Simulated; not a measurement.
# Glassy 91GeO2-6Al2O3-3Sc2O3 (mol %) (102 atoms): where an added charge goes, part 3 of 4

Aim: add and remove one electron in glassy 91GeO2-6Al2O3-3Sc2O3 (mol %) (102 atoms), with atoms held and relaxed, and read trapping energy and localisation.

Kohn-Sham DFT, PBEsol, PAW (set soft_1), plane waves.

The cell: 29 Ge, 4 Al, 2 Sc and 67 O. The quench rate of 50 K/ps far exceeds what a furnace or splat quench reaches. The network of bonds at the start is that of the classical potential that made the cell. The Brillouin zone is sampled at Γ only, in a cell whose shortest periodic width is 11 Å.

So far. Step 3 (Relaxation): The relaxation converged after 21 steps, 11.6 eV below its start, with a largest force component of 0.045 eV/Å. Step 5 (An extra electron, atoms held): An extra electron, atoms held: the energy stands 5.84 eV above that of the reference. An odd electron should give 1 μB; this run ended with the carrier shared between both spins.

### 6. An extra electron, atoms relaxed

The atoms now respond to the charge; the energy gained comes from screening by the atoms, from trapping if the charge localises, and from any strain left in the reference.

input.yaml reads:

```yaml
crystal:
  lattice:
    - [11.37571, 0.0, 0.0]
    - [0.0, 11.37571, 0.0]
    - [0.0, 0.0, 11.37571]
  atoms:
    [... the 102 atom lines of step 4 ...]
total_charge: -1
kpoints:
  mp_grid: { grid: [1, 1, 1] }
hamiltonian:
  xc: pbesol
  pseudopotentials: { kind: paw, paw: { folder: soft_1 }, xc_functional: pbe }
scf:
  occupations: { method: fermi_dirac, width: 0.01 }
  lower_state_search: "off"
output:
  forces: true
magnetization:
  spin_polarized: true
  initial_magnetization: 1
relax:
  f_tol: 0.05
  max_steps: 90
```

Run with:

```sh
$ dft run input.yaml --threads 4 --pin off --max-ram 8192MiB --backend cpu --events-out ev --progress --plain --runs-dir out
```

Numbers of over 12 decimals in the logs are rounded to 6 here.

Output:

```text
[...]
Crystal: 102 atoms, lattice volume = 1472.094 Å³
Basis set: ecut = 420 eV, 28671 PW (Γ), exchange–correlation on 160×160×160 points (8 copies of the dense FFT grid, shifted against one another)
Bands: 524, of which v1, the nominal top of the filled ones, is band 422 counted from 1 (421 counted from 0)
Symmetry: 1 space group operations
[...]
k-points: 1
[...]
Starting moments: Σ|m| = 1 μB on 102 of 102 sites
[...]
SCF iter   1: F=—  HF=-167276.626448 eV  |F-HF|=—  |Δ(HF+E_count)|=         —  Δρ=4.62e-2 (↑4.62e-2 ↓4.44e-2)  dr2=9.79e1  dr2_m=6.12e-1  M=1.000 μB ∫|m|=1.091 μB  β_m=1.00  ethr=3.10e-3  ⟨swp⟩=6.0  Hψ=4112  notcnv=0  defer=82
[...]
SCF iter  18: F=-167252.129379 eV  HF=-167252.129390 eV  |F-HF|=1.15e-5  |Δ(HF+E_count)|=   2.62e-6  Δρ=1.09e-5 (↑1.09e-5 ↓1.07e-5)  dr2=2.70e-5  dr2_m=2.12e-8  M=0.007 μB ∫|m|=0.008 μB  ethr=7.41e-9  ⟨swp⟩=3.0  Hψ=2358  notcnv=0
WARN: the starting moments were not kept: the SCF closed with an absolute magnetisation of 8.2e-3 μB, where they sum to 1 μB in size (102 sites). That is at most 0.1 of that sum. Measured as dr2_m measures the in/out step, that magnetisation stands 7.6e-7 eV from none, [...]
SCF 1 converged in 18 iterations: F = -167252.129379 eV  dr2 = 2.70e-5
[...]
relax step   1: F+E_penalty+E_count = -167252.12937888 eV  Δ(F+E_penalty+E_count) = +0.000e0 eV  max|allowed force component| = 1.947e-1 eV/Å  Δτ_max = 0.0000 Å  (18 SCF iters, dr2 threshold 6.25e-5 eV, accepted)
[...]
relax step   2: F+E_penalty+E_count = -167252.14397311 eV  Δ(F+E_penalty+E_count) = -1.459e-2 eV  max|allowed force component| = 1.073e-1 eV/Å  Δτ_max = 0.0160 Å  (8 SCF iters, accepted)
[...]
relax step   3: F+E_penalty+E_count = -167252.15100529 eV  Δ(F+E_penalty+E_count) = -7.032e-3 eV  max|allowed force component| = 3.669e-2 eV/Å  Δτ_max = 0.0175 Å  (8 SCF iters, accepted)
SCF converged after 8 iterations
Magnetization: 0.0050 μB (421.5025 up, 421.4975 down)
Absolute magnetization: 0.0053 μB (∫|ρ↑−ρ↓|, with the PAW one-centre terms)
[...]
Per-site moments (μB) at R_I (Å): [(1.8454057584880288e-5, 0.711773), (2.3613027465959166e-5, 0.713820), (1.5818357749827287e-5, 0.707574), (1.5727014114280278e-5, 0.714349), (1.212854050585756e-5, 0.719702), [...]
Free energy (F): -167252.151005 eV
[...]
Internal energy: -167252.137143 eV  (E = F + TS)
E sigma→0 (E₀):  -167252.144074 eV
Entropy (-TS):   -0.013863 eV (-0.136 meV/atom)
Fermi energy:    5.829953 eV
[...]
--- Forces (eV/Å), atoms counted from 1 ---
  atom   1  Ge     0.00266022     0.00832083    -0.00338910
  atom   2  Ge    -0.01526351    -0.00462941     0.01535095
  atom   3  Ge    -0.01624174     0.00381263     0.00366372
  atom   4  Ge     0.01294344     0.00391768     0.00091015
  atom   5  Ge    -0.00017779    -0.00540055     0.00044943
  atom   6  Ge    -0.00162732     0.00043382     0.00437032
  atom   7  Ge    -0.03123417     0.00157039     0.01558140
  atom   8  Ge    -0.00577790    -0.00058456    -0.00533537
  atom   9  Ge    -0.01011628     0.03668910     0.00968850
  atom  10  Ge     0.00092205    -0.00200072     0.00235639
  atom  11  Ge    -0.00439473     0.01096878     0.00861406
  atom  12  Ge    -0.00600374    -0.00216229    -0.01200739
  atom  13  Ge     0.00130332    -0.02885449    -0.00024635
  atom  14  Ge    -0.01180137     0.01028721     0.01377187
[...]
atom 101  O     -0.00544604    -0.00898929     0.00737587
  atom 102  O     -0.00351852    -0.00135333    -0.00366723
  max |Σ_I F_I| component: 4.15e-4 eV/Å
--- Relaxed structure (3 steps of the walk, 3 accepted, 0 SCFs on fresh bases) ---
  F+E_penalty+E_count = -167252.15100529 eV   max|allowed force component| = 3.669e-2 eV/Å
  atoms:
    - { symbol: Ge, position: [0.337388, 0.959133, 0.908320] }
    - { symbol: Ge, position: [0.146709, 0.837182, 0.098490] }
    - { symbol: Ge, position: [0.164002, 0.732900, 0.602308] }
    - { symbol: Ge, position: [0.773466, 0.555731, 0.023479] }
[...]
- { symbol: O, position: [0.834290, 0.225544, 0.865707] }
```

The job ended after 2.1 min (4 threads of Arm Neoverse V2, shared host; peak memory 3.9 GiB).

The relaxation converged after 3 steps, 0.0216 eV below its start, with a largest force component of 0.037 eV/Å.

An extra electron, atoms relaxed: the energy stands 5.82 eV above that of the reference. An odd electron should give 1 μB; this run ended with the carrier shared between both spins.

### 7. An extra electron, levels at the relaxed geometry

A single point at the new geometry gives levels and spin density.

input.yaml, the sections that differ from step 6:

```yaml
crystal:
  lattice:
    - [11.37571, 0.0, 0.0]
    - [0.0, 11.37571, 0.0]
    - [0.0, 0.0, 11.37571]
  atoms:
    - { symbol: Ge, position: [0.33739, 0.95913, 0.90832] }
    - { symbol: Ge, position: [0.14671, 0.83718, 0.09849] }
    - { symbol: Ge, position: [0.164, 0.7329, 0.60231] }
    - { symbol: Ge, position: [0.77347, 0.55573, 0.02348] }
    - { symbol: Ge, position: [0.03327, 0.80716, 0.36127] }
    - { symbol: Ge, position: [0.93037, 0.44481, 0.21638] }
    [... 90 atom lines left out ...]
    - { symbol: O, position: [0.23653, 0.46066, 0.05021] }
    - { symbol: O, position: [0.96489, 0.09885, 0.02587] }
    - { symbol: O, position: [0.87467, 0.03251, 0.63495] }
    - { symbol: O, position: [0.73369, 0.86159, 0.25421] }
    - { symbol: O, position: [0.17481, 0.09425, 0.5703] }
    - { symbol: O, position: [0.83429, 0.22554, 0.86571] }
output:
  forces: true
  stress: true
  populations: true
  dos:
    method: { smearing: { sigma: 0.15 } }
    de: 0.1
    projected: { site_lists: { Al: [Al], Ge: [Ge], O: [O], Sc: [Sc] } }
  eigenvalues: true
  write_density: true
  write_potential: true
  volumetric_format: npy
# total_charge, kpoints, hamiltonian, scf, magnetization: as in step 6
# relax: removed
```

Output:

```text
[...]
Crystal: 102 atoms, lattice volume = 1472.094 Å³
Basis set: ecut = 420 eV, 28671 PW (Γ), exchange–correlation on 160×160×160 points (8 copies of the dense FFT grid, shifted against one another)
Bands: 524, of which v1, the nominal top of the filled ones, is band 422 counted from 1 (421 counted from 0)
Symmetry: 1 space group operations
[...]
k-points: 1
[...]
Starting moments: Σ|m| = 1 μB on 102 of 102 sites
[...]
SCF iter   1: F=—  HF=-167276.560838 eV  |F-HF|=—  |Δ(HF+E_count)|=         —  Δρ=4.62e-2 (↑4.62e-2 ↓4.44e-2)  dr2=9.78e1  dr2_m=6.10e-1  M=1.000 μB ∫|m|=1.090 μB  β_m=1.00  ethr=3.10e-3  ⟨swp⟩=6.0  Hψ=4112  notcnv=0  defer=82
[...]
SCF iter   4: F=—  HF=-167252.108162 eV  |F-HF|=—  |Δ(HF+E_count)|=    4.03e0  Δρ=6.65e-3 (↑6.53e-3 ↓6.65e-3)  dr2=2.37e0  dr2_m=1.02e-1  M=0.016 μB ∫|m|=0.147 μB  β_m=0.30  ethr=1.83e-3  ⟨swp⟩=4.0  Hψ=2274  notcnv=0  defer=193
[...]
SCF iter   9: F=—  HF=-167252.150766 eV  |F-HF|=—  |Δ(HF+E_count)|=   2.47e-2  Δρ=8.15e-4 (↑8.15e-4 ↓7.96e-4)  dr2=8.06e-2  dr2_m=3.67e-3  M=0.013 μB ∫|m|=0.031 μB  β_m=0.30  ethr=1.83e-5  ⟨swp⟩=4.5  Hψ=1896  notcnv=0  defer=189
[...]
SCF iter  11: F=—  HF=-167252.157429 eV  |F-HF|=—  |Δ(HF+E_count)|=   4.73e-3  Δρ=2.21e-4 (↑2.21e-4 ↓2.14e-4)  dr2=4.17e-2  dr2_m=3.28e-6  M=0.013 μB ∫|m|=0.016 μB  β_m=0.78  ethr=8.14e-6  ⟨swp⟩=4.0  Hψ=1716  notcnv=0  defer=189
[...]
SCF iter  25: F=—  HF=-167252.151000 eV  |F-HF|=—  |Δ(HF+E_count)|=   1.44e-8  Δρ=7.71e-7 (↑7.71e-7 ↓7.63e-7)  dr2=1.12e-7  dr2_m=8.12e-11  M=0.013 μB ∫|m|=0.015 μB  β_m=0.91  ethr=3.00e-11  ⟨swp⟩=2.0  Hψ=1277  notcnv=0  defer=189
SCF iter  26: F=-167252.151000 eV  HF=-167252.151000 eV  |F-HF|=3.16e-8  |Δ(HF+E_count)|=   2.50e-9  Δρ=5.36e-7 (↑5.36e-7 ↓5.00e-7)  dr2=5.25e-8  dr2_m=7.02e-11  M=0.013 μB ∫|m|=0.014 μB  ethr=1.19e-11  ⟨swp⟩=16.0  Hψ=7807  notcnv=0
SCF 1 converged in 26 iterations: F = -167252.151000 eV  dr2 = 5.25e-8
[...]
SCF converged after 26 iterations
Magnetization: 0.0127 μB (421.5063 up, 421.4937 down)
Absolute magnetization: 0.0135 μB (∫|ρ↑−ρ↓|, with the PAW one-centre terms)
[...]
Per-site moments (μB) at R_I (Å): [(4.673455875709078e-5, 0.711781), (5.9836332010917756e-5, 0.713821), (4.00614866901729e-5, 0.707591), (3.982292926428087e-5, 0.714355), (3.067574988623146e-5, 0.719712), [...]
Free energy (F): -167252.151000 eV
[...]
Internal energy: -167252.137138 eV  (E = F + TS)
E sigma→0 (E₀):  -167252.144069 eV
Entropy (-TS):   -0.013861 eV (-0.136 meV/atom)
Fermi energy:    5.829903 eV
[...]
Σ components = -167252.151000   (vs F -167252.151000, Δ=0.00e0)
--- Forces (eV/Å), atoms counted from 1 ---
  atom   1  Ge     0.00270438     0.01006329    -0.00310499
  atom   2  Ge    -0.01502514    -0.00356284     0.01549572
  atom   3  Ge    -0.01416848     0.00372008     0.00306403
  atom   4  Ge     0.01188659     0.00515858     0.00082492
[...]
atom 102  O     -0.00392168    -0.00097282    -0.00355438
  max |Σ_I F_I| component: 5.22e-5 eV/Å
--- Stress (GPa, compression-positive) ---
       -4.272465      -0.416222      -1.671868
       -0.416224      -3.556504      -1.446280
       -1.671868      -1.446283      -2.888992
  P = ⅓ Tr σ = -3.5727 GPa (-35.727 kbar)
--- Band table (eV) ---
[...]
--- Löwdin populations: 102 sites ---
  site symbol       q [e]    m [muB]
     0     Ge     12.5506     0.0002
     1     Ge     12.5410     0.0003
     2     Ge     12.5623     0.0002
[...]
101      O      6.6836     0.0001
  spilling = 0.006266 (of n_electrons = 843.000000)
```

Wall time 1.8 min (4 threads); peak memory 4 GiB.

An extra electron, levels at the relaxed geometry: the energy stands 5.82 eV above that of the reference. An odd electron should give 1 μB; this run ended with the carrier shared between both spins.

The levels nearest the highest filled one (over half full), pooled over k-points and spins:

| level less the highest filled one (eV) | occupation |
| --- | --- |
| -2.17 | 1 |
| -2.01 | 1 |
| -2.01 | 1 |
| 0 | 0.506 |
| 5.0e-4 | 0.494 |
| 1.34 | 0 |
| 1.34 | 0 |
| 1.36 | 0 |

### 8. Neutral at the geometry of the electron

The neutral cell at the new geometry gives the energy of that geometry without the charge.

input.yaml, the sections that differ from step 7:

```yaml
crystal:
  lattice:
    - [11.37571, 0.0, 0.0]
    - [0.0, 11.37571, 0.0]
    - [0.0, 0.0, 11.37571]
  atoms:
    [... the 102 atom lines of step 7 ...]
scf:
  occupations: { method: fermi_dirac, width: 0.05 }
output:
  forces: true
  stress: true
  populations: true
  dos:
    method: { smearing: { sigma: 0.15 } }
    de: 0.1
    projected: { site_lists: { Al: [Al], Ge: [Ge], O: [O], Sc: [Sc] } }
  eigenvalues: true
# kpoints, hamiltonian: as in step 7
# total_charge: removed
# magnetization: removed
```

Output:

```text
[...]
Crystal: 102 atoms, lattice volume = 1472.094 Å³
Basis set: ecut = 420 eV, 28671 PW (Γ), exchange–correlation on 160×160×160 points (8 copies of the dense FFT grid, shifted against one another)
Bands: 523, of which v1, the nominal top of the filled ones, is band 421 counted from 1 (420 counted from 0)
Symmetry: 1 space group operations
[...]
k-points: 1
[...]
SCF iter   1: F=—  HF=-167284.064864 eV  |F-HF|=—  |Δ(HF+E_count)|=         —  Δρ=9.05e-2  dr2=8.72e1  ethr=3.10e-3  ⟨swp⟩=6.0  Hψ=2063  notcnv=0  defer=36
[...]
SCF iter  12: F=—  HF=-167257.952842 eV  |F-HF|=—  |Δ(HF+E_count)|=   4.23e-6  Δρ=9.23e-6  dr2=1.15e-6  ethr=2.53e-10  ⟨swp⟩=2.0  Hψ=800  notcnv=0  defer=97
SCF iter  13: F=-167257.952842 eV  HF=-167257.952842 eV  |F-HF|=1.03e-7  |Δ(HF+E_count)|=   5.39e-7  Δρ=2.33e-6  dr2=8.80e-8  ethr=1.19e-11  ⟨swp⟩=11.0  Hψ=2960  notcnv=0
SCF 1 converged in 13 iterations: F = -167257.952842 eV  dr2 = 8.80e-8
[...]
SCF converged after 13 iterations
Free energy (F): -167257.952842 eV
[...]
Internal energy: -167257.952842 eV  (E = F + TS)
E sigma→0 (E₀):  -167257.952842 eV
Entropy (-TS):   -0.000000 eV (-0.000 meV/atom)
Fermi energy:    4.816631 eV
[...]
Σ components = -167257.952842   (vs F -167257.952842, Δ=0.00e0)
--- Forces (eV/Å), atoms counted from 1 ---
  atom   1  Ge     0.05741087     0.01829349    -0.05818876
  atom   2  Ge    -0.02630115     0.01240190     0.08669936
  atom   3  Ge    -0.04140489     0.07160703     0.03756735
  atom   4  Ge     0.01475393     0.07402547    -0.02169455
[...]
atom 102  O     -0.01192637     0.03917074    -0.00751502
  max |Σ_I F_I| component: 6.94e-5 eV/Å
--- Stress (GPa, compression-positive) ---
       -4.991915      -0.445713      -1.771430
       -0.445715      -4.252268      -1.519046
       -1.771430      -1.519049      -3.510148
  P = ⅓ Tr σ = -4.2514 GPa (-42.514 kbar)
--- Band table (eV) ---
[...]
--- Löwdin populations: 102 sites ---
  site symbol       q [e]
     0     Ge     12.5320
     1     Ge     12.5191
     2     Ge     12.5470
[...]
101      O      6.6785
  spilling = 0.006244 (of n_electrons = 842.000000)
```

Elapsed: 38 s, on 4 threads; peak memory 2.4 GiB; 2.5 min of CPU time.

Neutral at the geometry of the electron: the energy stands 0.0206 eV above that of the reference.

### 9. An extra hole, atoms held

The electron count changes by one with the atoms held: a vertical process, on a uniform background, with spin and a narrow Fermi–Dirac smearing. Its energy against the neutral cell hangs on the program's zero of potential.

input.yaml, as its differences from that of step 8:

```diff
@@ -6,3 +6,4 @@
   atoms:
-    [... the 102 atom lines of step 7 ...]
+    [... the 102 atom lines of step 4 ...]
+total_charge: 1
 kpoints:
@@ -13,3 +14,4 @@
 scf:
-  occupations: { method: fermi_dirac, width: 0.05 }
+  occupations: { method: fermi_dirac, width: 0.01 }
+  lower_state_search: "off"
 output:
@@ -23 +25,7 @@
   eigenvalues: true
+  write_density: true
+  write_potential: true
+  volumetric_format: npy
+magnetization:
+  spin_polarized: true
+  initial_magnetization: 1
```

Output:

```text
[...]
Crystal: 102 atoms, lattice volume = 1472.094 Å³
Basis set: ecut = 420 eV, 28671 PW (Γ), exchange–correlation on 160×160×160 points (8 copies of the dense FFT grid, shifted against one another)
Bands: 523, of which v1, the nominal top of the filled ones, is band 421 counted from 1 (420 counted from 0)
Symmetry: 1 space group operations
[...]
k-points: 1
[...]
Starting moments: Σ|m| = 1 μB on 102 of 102 sites
[...]
SCF iter   1: F=—  HF=-167289.813071 eV  |F-HF|=—  |Δ(HF+E_count)|=         —  Δρ=4.71e-2 (↑4.62e-2 ↓4.71e-2)  dr2=9.24e1  dr2_m=2.45e-1  M=1.000 μB ∫|m|=1.074 μB  β_m=1.00  ethr=3.10e-3  ⟨swp⟩=6.0  Hψ=4102  notcnv=0  defer=86
[...]
SCF iter   4: F=—  HF=-167263.191836 eV  |F-HF|=—  |Δ(HF+E_count)|=    3.88e0  Δρ=1.41e-2 (↑1.05e-2 ↓1.41e-2)  dr2=9.68e0  dr2_m=2.62e-1  M=0.747 μB ∫|m|=0.964 μB  β_m=0.30  ethr=2.31e-3  ⟨swp⟩=3.5  Hψ=1867  notcnv=0  defer=186
[...]
SCF iter  13: F=—  HF=-167261.532942 eV  |F-HF|=—  |Δ(HF+E_count)|=   3.15e-2  Δρ=1.74e-3 (↑1.74e-3 ↓1.49e-3)  dr2=3.21e-1  dr2_m=3.09e-3  M=1.000 μB ∫|m|=1.112 μB  β_m=0.30  ethr=2.98e-5  ⟨swp⟩=4.0  Hψ=883  notcnv=0  defer=196
[...]
SCF iter  17: F=—  HF=-167261.535509 eV  |F-HF|=—  |Δ(HF+E_count)|=   8.45e-4  Δρ=1.33e-3 (↑1.33e-3 ↓9.09e-4)  dr2=5.79e-2  dr2_m=1.40e-2  M=1.000 μB ∫|m|=1.119 μB  β_m=0.09  ethr=9.88e-6  ⟨swp⟩=1.5  Hψ=854  notcnv=0  defer=193
[...]
SCF iter  33: F=—  HF=-167261.556415 eV  |F-HF|=—  |Δ(HF+E_count)|=   5.48e-8  Δρ=3.13e-6 (↑4.54e-7 ↓3.13e-6)  dr2=2.53e-7  dr2_m=3.40e-8  M=0.999 μB ∫|m|=1.127 μB  β_m=0.36  ethr=1.67e-11  ⟨swp⟩=2.0  Hψ=1276  notcnv=0
SCF iter  34: F=-167261.556415 eV  HF=-167261.556415 eV  |F-HF|=5.82e-11  |Δ(HF+E_count)|=   5.15e-9  Δρ=2.88e-7 (↑1.85e-7 ↓2.88e-7)  dr2=2.31e-9  dr2_m=4.36e-10  M=0.999 μB ∫|m|=1.127 μB  ethr=1.19e-11  ⟨swp⟩=8.0  Hψ=5459  notcnv=0
SCF 1 converged in 34 iterations: F = -167261.556415 eV  dr2 = 2.31e-9
[...]
SCF converged after 34 iterations
Magnetization: 0.9993 μB (420.9997 up, 420.0003 down)
Absolute magnetization: 1.1263 μB (∫|ρ↑−ρ↓|, with the PAW one-centre terms)
[...]
Per-site moments (μB) at R_I (Å): [(-8.770510487547907e-5, 0.710861), (-8.546101834405505e-5, 0.712908), (-0.000362063, 0.706737), (3.1890469666792675e-5, 0.713594), (-6.780530832316921e-5, 0.718942), [...]
Free energy (F): -167261.556415 eV
[...]
Internal energy: -167261.547467 eV  (E = F + TS)
E sigma→0 (E₀):  -167261.551941 eV
Entropy (-TS):   -0.008948 eV (-0.088 meV/atom)
Fermi energy:    3.406353 eV
[...]
Σ components = -167261.556415   (vs F -167261.556415, Δ=0.00e0)
--- Forces (eV/Å), atoms counted from 1 ---
  atom   1  Ge    -0.07647166     0.24346753     0.09190388
  atom   2  Ge    -0.11059009    -0.12689699    -0.15933237
  atom   3  Ge    -1.01181542    -0.05921623    -0.51703295
  atom   4  Ge     0.15902205    -0.07012031     0.05820211
[...]
atom 102  O     -0.05582294     0.01806175    -0.00934246
  max |Σ_I F_I| component: 1.19e-5 eV/Å
--- Stress (GPa, compression-positive) ---
       -4.335323      -0.456721      -1.754720
       -0.456723      -3.818641      -1.462659
       -1.754720      -1.462662      -2.909297
  P = ⅓ Tr σ = -3.6878 GPa (-36.878 kbar)
--- Band table (eV) ---
[...]
--- Löwdin populations: 102 sites ---
  site symbol       q [e]    m [muB]
     0     Ge     12.5207    -0.0006
     1     Ge     12.5123    -0.0011
     2     Ge     12.5281    -0.0059
[...]
101      O      6.6753     0.0008
  spilling = 0.006215 (of n_electrons = 841.000000)
```

The job ended after 2 min (4 threads; peak memory 4 GiB).

An extra hole, atoms held: the energy stands 3.58 eV below that of the reference, with a moment of 1.00 μB.

The levels nearest the highest filled one (over half full), pooled over k-points and spins:

```
level less the highest filled one (eV)  occupation
                               -0.0759           1
                               -0.0638           1
                               -0.0541       0.999
                                     0       0.839
                                 0.033       0.162
                                  2.46           0
                                  2.47           0
                                  3.75           0
```

Spin density in the bc plane at fractional x = 0.163, with atoms of Ge and Sc and O within 0.2 Å of it.

Values in units of 1e-3 e/Å³, 13 rows by 16 columns, each cell a mean:
```
 0.0  0.0  0.0  0.0  0.1  0.0  0.0  0.0  0.0  0.0  0.0  0.0  0.0  0.0  0.0  0.0
 0.0  0.0  0.0  0.0  0.0  0.0  0.0  0.1  0.1  0.0  0.0  0.0  0.0  0.0  0.0  0.0
 0.1  0.0  0.0  0.0  0.0  0.0  0.8  2.4  0.3  0.0  0.0  0.0  0.0  0.0  0.0  0.1
 0.0  0.0  0.0  0.1  0.0  0.0  0.2  0.5  0.0 -0.1 -0.2 -0.4 -0.3 -0.1  0.0  0.1
 0.4  2.4  0.2 -0.1  0.0  0.0  0.0  0.0  0.5  1.8 -0.3 -0.2 -0.4 -0.3  0.0  0.0
 1.0  9.3  1.6  0.0  0.1  0.6  0.2  0.0  0.3  2.0  0.0  0.4  0.0 -0.2  0.0  0.0
 0.0  0.7  0.6  0.0  0.1  0.7  0.2  0.0  0.0  0.0  0.0 -0.1  0.1  0.0  0.0  0.0
 0.0  0.0  0.0  0.0  0.0  0.0  0.0 -0.1  0.0  0.0  0.0  0.3  1.0  0.0  0.0  0.0
-0.1  0.0  0.0  0.0  0.0  0.0  0.0  0.0  0.0  0.0  0.0  0.0  0.0 -0.1 -0.1  0.0
-0.1  0.5  0.6  0.0  0.0  0.0  0.0  0.0  0.0  0.0  0.0  0.0  0.0  0.3  0.5 -0.1
 0.0  0.6  6.4  1.8  0.0  0.0  0.0  0.0  0.0  0.0  0.0  0.0  0.0  0.1  0.4  0.0
 0.0  0.0  0.7  0.3  0.0  0.0  0.0  0.1  0.1  0.0  0.0 -0.1  0.0  0.0  0.0  0.0
 0.0  0.0  0.0  0.0  0.0  0.0  0.0  0.2  0.1  0.0  0.0  0.1  0.0  0.0  0.0  0.0
```
Columns run along b (11.4 Å), rows up along c (11.4 Å). Atoms in or near the plane, at fractional coordinates: Ge at (0.84, 0.10), Ge at (0.73, 0.60), Sc at (0.49, 0.43), O at (0.15, 0.19), O at (0.46, 0.80), O at (0.35, 0.53), O at (0.74, 0.44), O at (0.09, 0.57).

### 10. An extra hole, atoms relaxed

The atoms now respond to the charge; the energy gained comes from screening by the atoms, from trapping if the charge localises, and from any strain left in the reference.

Input and log are left out; they have the form of those shown for this kind of step.

Run time: 12 min. Hardware: 4 threads of Arm Neoverse V2, shared host; peak memory 4 GiB.

The relaxation converged after 17 steps, 0.392 eV below its start, with a largest force component of 0.036 eV/Å.

An extra hole, atoms relaxed: the energy stands 3.97 eV below that of the reference, with a moment of 1.00 μB.

(Part 3 of 4 ends here.)

[Logs are printed without paths, hosts, clocks, repeated set-up lines and the standing remarks that a program may print on its own settings, such as how far it seeks lower states.]

[Hosts, paths, dates, database ids (printed as entryN), source tags and the programs' standing remarks are cut or masked in the printed files.]
